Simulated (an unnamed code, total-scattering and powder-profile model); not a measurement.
# Cell from a noisy scan: Zn7Sn

Simulated profile: kinematic lines, pseudo-Voigt shape with a Gaussian part from the instrument and a Lorentzian part 0.9λ/(D cos θ) + 4ε tan θ from the sample; no absorption or asymmetry.

Set-up: Mo Kα1+Kα2 X-rays, λ = 0.709319 Å (Kα1); 2° to 50° in steps of 0.02°; instrument width H² = U tan²θ + V tan θ + W with U = 0.02, V = -0.00376, W = 0.0105 deg²; strongest peak 10000 counts, Poisson noise, background 0.5 % of it at low angle. The phase is pure Zn7Sn. The structure is made up (other elements in a known structure type) and was relaxed with DFT (PBEsol) in that symmetry; it need not be stable. Peaks picked from the smoothed scan:

| 2θ (°) | height | FWHM (°) |
| --- | --- | --- |
| 8.857 | 4.5 | 0.136 |
| 10.230 | 2.1 | 0.157 |
| 14.470 | 1.7 | 0.174 |
| 16.969 | 2.2 | 0.158 |
| 17.728 | 100.0 | 0.182 |
| 20.496 | 46.1 | 0.199 |
| 22.374 | 0.9 | 0.207 |
| 22.936 | 0.7 | 0.152 |
| 25.186 | 0.7 | 0.111 |
| 26.726 | 0.7 | 0.136 |
| 29.140 | 25.3 | 0.134 |
| 29.316 | 13.5 | 0.063 |
| 34.311 | 25.2 | 0.128 |
| 34.524 | 13.0 | 0.084 |
| 35.889 | 7.0 | 0.125 |
| 36.112 | 3.6 | 0.085 |
| 41.680 | 2.5 | 0.141 |
| 41.943 | 1.3 | 0.117 |
| 45.616 | 6.0 | 0.136 |
| 45.913 | 3.0 | 0.121 |
| 46.876 | 5.1 | 0.139 |
| 47.181 | 2.7 | 0.118 |

Picked widths are read at half the prominence, so those of peaks with close neighbours or at the end of the range are artefacts. Some picked peaks are Kα2 partners.

Q: What cell do the peaks give, and how far can it be trusted?

On cubic axes (1/d² = (h² + k² + l²)/a²) the peaks free of neighbours at other d are 8.857° = 111, 17.728° = 222, 20.496° = 400, 29.140° = 440, 34.311° = 622, 35.889° = 444, 41.680° = 800, 45.616° = 662, 46.876° = 840. Least squares on the picked positions gives a = 7.9752 Å, r.m.s. 0.0078° in 2θ. The other picked peaks are weak, overlap or lie at the end of the range, and are left out of the fit. Where Kα1 and Kα2 aren't resolved the maximum lies above the Kα1 position, which biases the cell low.

The simulation used a = 7.9753 Å in Fm-3m, with crystallites of 200 nm and microstrain 0.0002; 23 lines above 0.2 % of the strongest lie in the range and 22 maxima were picked. The fitted edges miss the true ones by up to 0.0001 Å.

All indices obey h, k, l all odd or all even, so the lattice is face-centred (F). The space group sets no further condition on zones or rows. Absences alone leave F23, Fm-3, F432, F-43m and Fm-3m; intensities must choose among them.

Measured cost: 5.4 s on 4 threads of Intel Xeon Platinum 8581C at 2.10GHz (Emerald Rapids), shared host (unnamed code, cell relaxation, PBEsol, Zn7Sn, 8 atoms, k-mesh 6×6×6, cutoff 420 eV).

[A formula made up here can match a known compound.]
